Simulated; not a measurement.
# linear V chain under tension and compression

Aim: how do moment and conductance of the linear V chain follow its length?

Method: DFT PBE, plane waves, PAW; relaxation of a chain's period, in the first sound run; inputs show where later runs differ.

### Step 1. Set-up

The cell holds 1 atom: 1 V. Its edges and angles: a = 7.500 Å, b = 7.500 Å, c = 2.846 Å, α = 90.0°, β = 90.0°, γ = 90.0°. Vacuum lies along a and b. The structure's axis is c.

### Step 2. Relaxing the period

Band widths follow the bond lengths, so the chain is relaxed first. The atoms and the third cell vector are free; the box across stays fixed as vacuum. Moments are seeded so that a magnetic state can form if it lies lower. A Fermi-Dirac smearing is set since the result may be a metal. The pressure printed is a third of the stress's trace over the whole box, vacuum included; only the stress along the axis is relaxed.

input.yaml

```yaml
crystal:
  lattice:
    - [7.5, 0.0, 0.0]
    - [0.0, 7.5, 0.0]
    - [0.0, 0.0, 2.8458]
  atoms:
    - { symbol: V, position: [0.5, 0.5, 0.0], spin: 3.0 }
magnetization:
  spin_polarized: true
kpoints:
  mp_grid: { grid: [1, 1, 29] }
scf:
  occupations: { method: fermi_dirac, width: 0.05 }
hamiltonian:
  xc: pbe
relax:
  cell: { fix: [a, b, alpha, beta, gamma] }
  max_steps: 60
```

Launch:

```
$ dft run input.yaml --threads 4 --pin off --max-ram 8192MiB --backend cpu --events-out ev --progress --plain --runs-dir out
```

Numbers of over 12 decimals in the logs are rounded to 6 here.

The log of the run:

```text
Engine: dft, aarch64-unknown-linux-gnu
Pseudopotentials: kind: paw
Pseudopotential: V, paw, valence charge 13, recommended cutoff 420 eV (normal), V.paw
Functional definition: PBE
  parameter kappa = 0.804
  parameter beta = 0.066725
  exchange = pbe_x(kappa = kappa, mu = beta*pi^2/3)
  correlation = pbe_c(beta = beta)
Crystal: 1 atoms, lattice volume = 160.076 Å³
Basis set: ecut = 420 eV, 3145 PW (Γ), exchange–correlation on 108×108×40 points (8 copies of the dense FFT grid, shifted against one another)
Bands: 12, of which v1, the nominal top of the filled ones, is band 7 counted from 1 (6 counted from 0)
Symmetry: 16 space group operations
Space group: P4/mmm (ITA 123), of the structure as read, at distance tolerance 5.4e-5 Å
Magnetic group: BNS 123.339 (UNI 999), of the structure as read, at distance tolerance 5.4e-5 Å
k-points: 15 of 29
Non-local potential: V, projectors of the file, l = 0: 3, l = 1: 2, l = 2: 3, l = 3: 1
PAW form: soft (Blöchl's): semilocal exchange-correlation on the pseudo side does not see the compensation charge
PAW one-centre angular grid: V, 590 points (default); XC on 64 Gauss nodes
Initial density: superposition of atomic densities (neutral atoms: chi_scale 0, normalization atom)
Starting moments: Σ|m| = 3 μB on 1 of 1 site
Initial wavefunctions: pseudopotential atomic-orbital guess
Functional: x = pbe(κ = 0.804, μ = 0.219515), c = pbe(β = 0.066725)
SCF iter   1: F=—  HF=-2907.732286 eV  |F-HF|=—  |Δ(HF+E_count)|=         —  Δρ=2.09e-2 (↑2.09e-2 ↓6.50e-3)  dr2=1.34e0  dr2_m=1.62e-1  M=3.734 μB ∫|m|=3.734 μB  β_m=0.30  ethr=3.10e-3  ⟨swp⟩=5.4  Hψ=1961  notcnv=0
Mixer restart at iter 1: flushing history
preconditioner: auto → LDOS  [metal: Δε(μ)=0.011 eV  Ē_g=2.988 eV  σ=0.050 eV  W_gap=0.05  n_scr=12 (ndim 8)  ℏωp=6.6 eV  f_vac=0.593  D(μ)=6.11/eV (n_scr^D=46)]
spin=Collinear: LDOS preconditioning applied to the charge; magnetization (m = ρ↑ − ρ↓) channel mixes plain (no charge-response kernel on spin).
SCF iter   2: F=—  HF=-2907.924478 eV  |F-HF|=—  |Δ(HF+E_count)|=   1.92e-1  Δρ=1.30e-2 (↑1.30e-2 ↓4.54e-3)  dr2=6.26e-1  dr2_m=6.18e-2  M=3.796 μB ∫|m|=3.796 μB  β_m=0.57  ethr=3.10e-3  ⟨swp⟩=2.1  Hψ=783  notcnv=0  defer=19
SCF iter   3: F=—  HF=-2908.293969 eV  |F-HF|=—  |Δ(HF+E_count)|=   3.69e-1  Δρ=2.94e-3 (↑2.94e-3 ↓1.75e-3)  dr2=2.31e-2  dr2_m=3.87e-3  M=3.943 μB ∫|m|=3.943 μB  β_m=0.78  ethr=3.10e-3  ⟨swp⟩=2.5  Hψ=605  notcnv=0  defer=18
SCF iter   4: F=—  HF=-2908.351843 eV  |F-HF|=—  |Δ(HF+E_count)|=         —  Δρ=7.65e-4 (↑7.65e-4 ↓3.33e-4)  dr2=7.61e-4  dr2_m=2.97e-4  M=3.999 μB ∫|m|=3.999 μB  β_m=0.78  ethr=1.78e-4  ⟨swp⟩=2.9  Hψ=751  notcnv=0  defer=18
Mixer restart at iter 4: flushing history
SCF iter   5: F=—  HF=-2908.353468 eV  |F-HF|=—  |Δ(HF+E_count)|=   1.62e-3  Δρ=4.58e-4 (↑4.58e-4 ↓1.89e-4)  dr2=4.05e-4  dr2_m=9.14e-5  M=4.010 μB ∫|m|=4.010 μB  β_m=0.89  ethr=5.86e-6  ⟨swp⟩=2.3  Hψ=647  notcnv=0  defer=22
SCF iter   6: F=—  HF=-2908.354015 eV  |F-HF|=—  |Δ(HF+E_count)|=   5.47e-4  Δρ=3.01e-4 (↑3.01e-4 ↓1.04e-4)  dr2=6.86e-5  dr2_m=4.58e-5  M=4.011 μB ∫|m|=4.011 μB  β_m=0.95  ethr=3.11e-6  ⟨swp⟩=2.4  Hψ=516  notcnv=0  defer=22
SCF iter   7: F=—  HF=-2908.354209 eV  |F-HF|=—  |Δ(HF+E_count)|=   1.93e-4  Δρ=2.98e-4 (↑2.98e-4 ↓2.08e-5)  dr2=2.86e-5  dr2_m=3.43e-5  M=4.016 μB ∫|m|=4.016 μB  β_m=0.97  ethr=5.28e-7  ⟨swp⟩=2.5  Hψ=576  notcnv=0  defer=22
SCF iter   8: F=—  HF=-2908.354286 eV  |F-HF|=—  |Δ(HF+E_count)|=   7.69e-5  Δρ=3.58e-4 (↑3.58e-4 ↓1.01e-5)  dr2=4.09e-5  dr2_m=4.91e-5  M=4.016 μB ∫|m|=4.016 μB  β_m=0.52  ethr=2.20e-7  ⟨swp⟩=2.4  Hψ=511  notcnv=0  defer=22
SCF iter   9: F=-2908.354532 eV  HF=-2908.354449 eV  |F-HF|=8.32e-5  |Δ(HF+E_count)|=   1.63e-4  Δρ=4.50e-4 (↑4.50e-4 ↓1.17e-5)  dr2=6.45e-5  dr2_m=7.75e-5  M=4.016 μB ∫|m|=4.016 μB  β_m=0.34  ethr=2.20e-7  ⟨swp⟩=2.0  Hψ=535  notcnv=0  defer=22
SCF iter  10: F=-2908.354763 eV  HF=-2908.354649 eV  |F-HF|=1.14e-4  |Δ(HF+E_count)|=   2.00e-4  Δρ=5.32e-4 (↑5.32e-4 ↓1.38e-5)  dr2=9.04e-5  dr2_m=1.09e-4  M=4.015 μB ∫|m|=4.015 μB  β_m=0.46  ethr=2.20e-7  ⟨swp⟩=2.0  Hψ=528  notcnv=0  defer=22
SCF iter  11: F=-2908.355256 eV  HF=-2908.355098 eV  |F-HF|=1.58e-4  |Δ(HF+E_count)|=   4.49e-4  Δρ=6.04e-4 (↑6.04e-4 ↓1.87e-5)  dr2=1.18e-4  dr2_m=1.41e-4  M=4.015 μB ∫|m|=4.015 μB  β_m=0.53  ethr=2.20e-7  ⟨swp⟩=2.0  Hψ=566  notcnv=0  defer=22
SCF iter  12: F=-2908.356110 eV  HF=-2908.355995 eV  |F-HF|=1.15e-4  |Δ(HF+E_count)|=   8.97e-4  Δρ=4.99e-4 (↑4.99e-4 ↓3.15e-5)  dr2=9.90e-5  dr2_m=9.97e-5  M=4.012 μB ∫|m|=4.013 μB  β_m=0.92  ethr=2.20e-7  ⟨swp⟩=2.2  Hψ=586  notcnv=0  defer=22
SCF iter  13: F=-2908.356007 eV  HF=-2908.355388 eV  |F-HF|=6.20e-4  |Δ(HF+E_count)|=   6.08e-4  Δρ=1.23e-3 (↑1.23e-3 ↓6.79e-5)  dr2=7.52e-4  dr2_m=5.31e-4  M=4.006 μB ∫|m|=4.006 μB  β_m=0.76  ethr=2.20e-7  ⟨swp⟩=3.2  Hψ=781  notcnv=0  defer=24  recentre
SCF iter  14: F=-2908.356303 eV  HF=-2908.356160 eV  |F-HF|=1.43e-4  |Δ(HF+E_count)|=   7.72e-4  Δρ=5.85e-4 (↑5.85e-4 ↓5.36e-5)  dr2=2.59e-4  dr2_m=1.18e-4  M=4.008 μB ∫|m|=4.008 μB  β_m=0.68  ethr=2.20e-7  ⟨swp⟩=2.0  Hψ=655  notcnv=0  defer=24
SCF iter  15: F=-2908.356352 eV  HF=-2908.356263 eV  |F-HF|=8.84e-5  |Δ(HF+E_count)|=   1.03e-4  Δρ=4.35e-4 (↑4.35e-4 ↓4.75e-5)  dr2=1.53e-4  dr2_m=6.58e-5  M=4.009 μB ∫|m|=4.009 μB  β_m=0.24  ethr=2.20e-7  ⟨swp⟩=2.5  Hψ=523  notcnv=0  defer=24
SCF iter  16: F=-2908.356136 eV  HF=-2908.356023 eV  |F-HF|=1.13e-4  |Δ(HF+E_count)|=   2.40e-4  Δρ=5.07e-4 (↑5.07e-4 ↓2.11e-5)  dr2=9.20e-5  dr2_m=9.77e-5  M=4.011 μB ∫|m|=4.011 μB  β_m=0.62  ethr=2.20e-7  ⟨swp⟩=2.4  Hψ=645  notcnv=0  defer=22  recentre
SCF iter  17: F=-2908.356412 eV  HF=-2908.356410 eV  |F-HF|=1.85e-6  |Δ(HF+E_count)|=   3.87e-4  Δρ=4.36e-5 (↑4.36e-5 ↓1.11e-5)  dr2=1.05e-6  dr2_m=9.23e-7  M=4.009 μB ∫|m|=4.009 μB  β_m=0.81  ethr=2.20e-7  ⟨swp⟩=2.0  Hψ=571  notcnv=0  defer=22
SCF iter  18: F=-2908.356410 eV  HF=-2908.356407 eV  |F-HF|=2.30e-6  |Δ(HF+E_count)|=   2.68e-6  Δρ=7.49e-5 (↑7.49e-5 ↓3.22e-6)  dr2=1.84e-6  dr2_m=2.05e-6  M=4.008 μB ∫|m|=4.008 μB  β_m=0.81  ethr=8.05e-9  ⟨swp⟩=2.3  Hψ=600  notcnv=0  defer=22
SCF iter  19: F=-2908.356412 eV  HF=-2908.356412 eV  |F-HF|=3.16e-7  |Δ(HF+E_count)|=   4.78e-6  Δρ=2.76e-5 (↑2.76e-5 ↓9.19e-7)  dr2=2.72e-7  dr2_m=2.79e-7  M=4.009 μB ∫|m|=4.009 μB  β_m=0.87  ethr=8.05e-9  ⟨swp⟩=2.0  Hψ=567  notcnv=0  defer=22
[...]
SCF iter   2: F=—  HF=-2908.426076 eV  |F-HF|=—  |Δ(HF+E_count)|=   8.59e-4  Δρ=1.25e-3 (↑1.25e-3 ↓8.61e-4)  dr2=3.36e-3  dr2_m=1.10e-3  M=3.999 μB ∫|m|=3.999 μB  β_m=0.65  ethr=4.92e-5  ⟨swp⟩=1.5  Hψ=429  notcnv=0
SCF iter   3: F=—  HF=-2908.427848 eV  |F-HF|=—  |Δ(HF+E_count)|=   1.77e-3  Δρ=4.59e-4 (↑4.59e-4 ↓2.30e-4)  dr2=1.27e-4  dr2_m=1.13e-4  M=4.036 μB ∫|m|=4.036 μB  β_m=0.81  ethr=2.59e-5  ⟨swp⟩=2.0  Hψ=561  notcnv=0
SCF iter   4: F=—  HF=-2908.428230 eV  |F-HF|=—  |Δ(HF+E_count)|=   3.82e-4  Δρ=2.45e-4 (↑2.45e-4 ↓9.75e-5)  dr2=2.68e-5  dr2_m=2.98e-5  M=4.043 μB ∫|m|=4.043 μB  β_m=0.90  ethr=9.80e-7  ⟨swp⟩=2.7  Hψ=599  notcnv=0
SCF iter   5: F=—  HF=-2908.428415 eV  |F-HF|=—  |Δ(HF+E_count)|=   1.85e-4  Δρ=1.58e-4 (↑1.58e-4 ↓2.99e-5)  dr2=1.05e-5  dr2_m=8.50e-6  M=4.055 μB ∫|m|=4.055 μB  β_m=0.95  ethr=2.06e-7  ⟨swp⟩=2.3  Hψ=672  notcnv=0
SCF iter   6: F=—  HF=-2908.428449 eV  |F-HF|=—  |Δ(HF+E_count)|=   3.41e-5  Δρ=1.12e-4 (↑1.12e-4 ↓2.27e-5)  dr2=6.31e-6  dr2_m=4.86e-6  M=4.056 μB ∫|m|=4.056 μB  β_m=0.86  ethr=8.11e-8  ⟨swp⟩=2.0  Hψ=569  notcnv=0
SCF iter   7: F=—  HF=-2908.428478 eV  |F-HF|=—  |Δ(HF+E_count)|=   2.94e-5  Δρ=5.02e-5 (↑5.02e-5 ↓2.62e-5)  dr2=2.62e-6  dr2_m=1.33e-6  M=4.057 μB ∫|m|=4.057 μB  β_m=0.99  ethr=4.86e-8  ⟨swp⟩=2.0  Hψ=566  notcnv=0
SCF iter   8: F=—  HF=-2908.428488 eV  |F-HF|=—  |Δ(HF+E_count)|=   9.60e-6  Δρ=1.51e-5 (↑1.51e-5 ↓7.77e-6)  dr2=8.79e-8  dr2_m=1.19e-7  M=4.056 μB ∫|m|=4.056 μB  β_m=0.99  ethr=2.01e-8  ⟨swp⟩=2.0  Hψ=570  notcnv=0
SCF iter   9: F=—  HF=-2908.428489 eV  |F-HF|=—  |Δ(HF+E_count)|=   7.87e-7  Δρ=3.71e-6 (↑2.76e-6 ↓3.71e-6)  dr2=2.36e-8  dr2_m=9.99e-9  M=4.056 μB ∫|m|=4.056 μB  β_m=1.00  ethr=6.76e-10  ⟨swp⟩=2.5  Hψ=618  notcnv=0
SCF iter  10: F=-2908.428489 eV  HF=-2908.428489 eV  |F-HF|=1.34e-9  |Δ(HF+E_count)|=   5.21e-8  Δρ=1.66e-6 (↑1.66e-6 ↓5.35e-7)  dr2=2.60e-9  dr2_m=1.13e-9  M=4.056 μB ∫|m|=4.056 μB  ethr=1.82e-10  ⟨swp⟩=1.6  Hψ=1165  notcnv=0
SCF 3 converged in 10 iterations: F = -2908.428489 eV  dr2 = 2.60e-9
relax step   3: F+E_penalty+E_count = -2908.42848868 eV  Δ(F+E_penalty+E_count) = -3.172e-2 eV  max|allowed force component| = 0.000e0 eV/Å  Δτ_max = 0.0000 Å  P = -0.149 GPa  Ω = 147.764 Å³  energy of the carried Pulay correction = +4.227e-4 eV  fix = [a, b, alpha, beta, gamma]  reactions: a -0.214, b -0.214 GPa  (10 SCF iters, dr2 threshold 1.00e-7 eV, accepted)
Basis set: ecut = 420 eV, 2913 PW (Γ), exchange–correlation on 108×108×36 points (8 copies of the dense FFT grid, shifted against one another)
Initial wavefunctions: pseudopotential atomic-orbital guess (no wavefunctions were taken with the density)
iter 1 solved again at ethr=1.76e-7 eV; its pass at ethr=3.10e-3 eV (dr2=2.29e-5 eV) is discarded
SCF iter   1: F=—  HF=-2908.427985 eV  |F-HF|=—  |Δ(HF+E_count)|=         —  Δρ=3.97e-5 (↑3.78e-5 ↓3.97e-5)  dr2=1.71e-6  dr2_m=3.96e-7  M=4.055 μB ∫|m|=4.055 μB  β_m=0.65  ethr=1.76e-7  ⟨swp⟩=3.0  Hψ=2983  notcnv=0
preconditioner: auto → LDOS  [metal: Δε(μ)=0.016 eV  Ē_g=3.661 eV  σ=0.050 eV  W_gap=0.08  n_scr=8 (ndim 8)  ℏωp=6.8 eV  f_vac=0.633  D(μ)=3.90/eV (n_scr^D=20)]
spin=Collinear: LDOS preconditioning applied to the charge; magnetization (m = ρ↑ − ρ↓) channel mixes plain (no charge-response kernel on spin).
SCF iter   2: F=—  HF=-2908.427987 eV  |F-HF|=—  |Δ(HF+E_count)|=   1.68e-6  Δρ=1.90e-5 (↑1.90e-5 ↓1.39e-5)  dr2=9.29e-7  dr2_m=5.80e-8  M=4.055 μB ∫|m|=4.055 μB  β_m=0.59  ethr=1.31e-8  ⟨swp⟩=2.3  Hψ=545  notcnv=0
SCF iter   3: F=—  HF=-2908.427987 eV  |F-HF|=—  |Δ(HF+E_count)|=   6.06e-9  Δρ=6.37e-6 (↑5.12e-6 ↓6.37e-6)  dr2=4.54e-8  dr2_m=3.30e-8  M=4.055 μB ∫|m|=4.055 μB  β_m=0.60  ethr=7.15e-9  ⟨swp⟩=1.6  Hψ=418  notcnv=0
SCF iter   4: F=—  HF=-2908.427987 eV  |F-HF|=—  |Δ(HF+E_count)|=   5.75e-8  Δρ=3.31e-6 (↑1.82e-6 ↓3.31e-6)  dr2=1.91e-8  dr2_m=5.54e-9  M=4.055 μB ∫|m|=4.055 μB  β_m=0.79  ethr=3.49e-10  ⟨swp⟩=2.1  Hψ=467  notcnv=0
SCF iter   5: F=—  HF=-2908.427987 eV  |F-HF|=—  |Δ(HF+E_count)|=   2.10e-8  Δρ=3.59e-7 (↑3.59e-7 ↓2.79e-7)  dr2=1.39e-10  dr2_m=9.64e-11  M=4.055 μB ∫|m|=4.055 μB  β_m=0.89  ethr=1.47e-10  ⟨swp⟩=1.8  Hψ=441  notcnv=0
SCF iter   6: F=—  HF=-2908.427987 eV  |F-HF|=—  |Δ(HF+E_count)|=   1.32e-9  Δρ=1.87e-7 (↑1.87e-7 ↓1.81e-7)  dr2=1.75e-11  dr2_m=3.95e-11  M=4.055 μB ∫|m|=4.055 μB  β_m=0.95  ethr=1.07e-12  ⟨swp⟩=2.2  Hψ=564  notcnv=0
SCF iter   7: F=—  HF=-2908.427987 eV  |F-HF|=—  |Δ(HF+E_count)|=  3.86e-10  Δρ=6.06e-8 (↑6.06e-8 ↓5.49e-8)  dr2=9.62e-12  dr2_m=2.39e-12  M=4.055 μB ∫|m|=4.055 μB  β_m=0.87  ethr=1.00e-12  ⟨swp⟩=2.4  Hψ=516  notcnv=0
SCF iter   8: F=-2908.427987 eV  HF=-2908.427987 eV  |F-HF|=9.09e-13  |Δ(HF+E_count)|=  1.00e-11  Δρ=3.94e-8 (↑3.94e-8 ↓9.14e-9)  dr2=1.31e-12  dr2_m=5.90e-13  M=4.055 μB ∫|m|=4.055 μB  ethr=1.00e-12  ⟨swp⟩=3.5  Hψ=1308  notcnv=0
SCF 4 converged in 8 iterations: F = -2908.427987 eV  dr2 = 1.31e-12
relax step   4: F+E_penalty+E_count = -2908.42798711 eV  Δ(F+E_penalty+E_count) = +5.016e-4 eV  max|allowed force component| = 0.000e0 eV/Å  Δτ_max = 0.0000 Å  P = -0.147 GPa  Ω = 147.764 Å³  fix = [a, b, alpha, beta, gamma]  reactions: a -0.213, b -0.213 GPa  stress off target by 1.70e-2 GPa on what of the cell is left free  SCF on the basis re-selected at this cell (its energy is not comparable with the rows above)  (8 SCF iters)
basis re-selected at this cell: Δ(F+E_penalty+E_count) = +5.016e-4 eV, ΔP = +0.001 GPa vs the last step (what re-selecting the basis moved, of the pressure what is left beyond the Pulay correction that the steps carried, after the strain that the cell walked since its last selection, with what the two solves' SCF thresholds leave and, on support functions, any second-order correction that the steps lacked; it is no measure of the basis error at this ecutwfc). The dense FFT grid was sized anew with the basis: this SCF ran on 54×54×18 points, the steps before it on 54×54×20, so part of this shift can come from that change (see relax.cell in the input reference). [rest of the remark cut]
SCF converged after 8 iterations
Magnetization: 4.0555 μB (8.5277 up, 4.4723 down)
Absolute magnetization: 4.0555 μB (∫|ρ↑−ρ↓|, with the PAW one-centre terms)
Spin contamination: 0.0014 ħ² per cell (⟨S²⟩ above its minimum at these occupations)
Per-site moments (μB) at R_I (Å): [(2.959640, 1.083600)]
Free energy (F): -2908.427987 eV
Harris-Foulkes:  -2908.427987 eV  (|F-HF|=9.09e-13)
Internal energy: -2908.397512 eV  (E = F + TS)
E sigma→0 (E₀):  -2908.412750 eV
Entropy (-TS):   -0.030475 eV (-30.475 meV/atom)
Fermi energy:    -1.616702 eV
--- Per-component energies (eV) ---
  E_band       = -376.087953
  E_kinetic    = 331.556035
  E_local      = -2914.551316  (includes V_loc(G=0)·N_el)
  E_nonlocal   = -35.700664
  E_hartree    = 1303.696142
  E_xc         = -125.423930
  E_vxc        = -158.558262  (∫ρ·V_xc dr)
  E_paw        = -1118.383276  (= ΣΔE_a)
  E_vpaw       = -206.226239  (= ΣTr[D̂ρ^β])
  E_aug_tail   = 0.000271  (compensation charges beyond the density's cutoff)
  E_ewald      = -349.590775
  E_smearing   = -0.030475  (= −TS)
  E_closure    = 0.000000  (closes the sum)
  Σ components = -2908.427987   (vs F -2908.427987, Δ=0.00e0)
--- Forces (eV/Å), atoms counted from 1 ---
  atom   1  V      0.00000000     0.00000000     0.00000000
  max |Σ_I F_I| component: 2.02e-28 eV/Å
--- Stress (GPa, compression-positive) ---
       -0.212637       0.000000       0.000000
        0.000000      -0.212637       0.000000
        0.000000       0.000000      -0.017020
  P = ⅓ Tr σ = -0.1474 GPa (-1.474 kbar)
--- Relaxed structure (3 steps of the walk, 3 accepted, 1 SCFs on fresh bases) ---
  F+E_penalty+E_count = -2908.42798711 eV   max|allowed force component| = 0.000e0 eV/Å   (the final SCF, on the basis selected at the relaxed cell)
  cell:  # Å, volume = 147.7636 Å³
    - [7.5, 0.0, 0.0]
    - [0.0, 7.5, 0.0]
    - [0.0, 0.0, 2.626909]
  atoms:
    - { symbol: V, position: [0.5, 0.5, 0.0] }
```

The job ended after 6.7 s (4 threads of Arm Neoverse V1, shared host; peak memory 0.42 GiB; 22 s of CPU time).

The steps of the relaxation:

| step | energy less that of the first step (eV) | largest force component (eV/Å) | pressure (GPa) | volume (Å³) |
| --- | --- | --- | --- | --- |
| 1 | 0.0000 | 0.0000 | -0.70 | 160.08 |
| 2 | -0.0404 | 0.0000 | -0.54 | 155.57 |
| 3 | -0.0721 | 0.0000 | -0.15 | 147.76 |
| 4* | -0.0716 | 0.0000 | -0.15 | 147.76 |

Relaxation steps marked * repeat the geometry before them on a plane-wave basis chosen anew for their cell, so energy and pressure can jump there.

| cell as run | before | after | change |
| --- | --- | --- | --- |
| c (Å) | 2.846 | 2.627 | -7.7 % |

Final coordinates:

```
V
1.0
     7.50000    0.00000    0.00000
     0.00000    7.50000    0.00000
     0.00000    0.00000    2.62691
V
1
Direct
  0.50000 0.50000 0.00000
```

Numbers from this step:

| Property | Result |
| --- | --- |
| energy at zero smearing | -2908.4127 eV |
| total moment | 4.055 μB |
| absolute moment | 4.055 μB |
| cell length along the wire | 2.627 Å |

Site moment by atom:

| atom | site moment (μB) |
| --- | --- |
| V1 | 2.96 |

The cell's length comes to 2.627 Å with an absolute moment of 4.06 μB a cell.

(Continued in part 2 of 3.)

[Logs are printed without paths, hosts, clocks, repeated set-up lines and the standing remarks that a program may print on its own settings, such as how far it seeks lower states.]

[Hosts, paths, dates, database ids (printed as entryN), source tags and the programs' standing remarks are cut or masked in the printed files.]
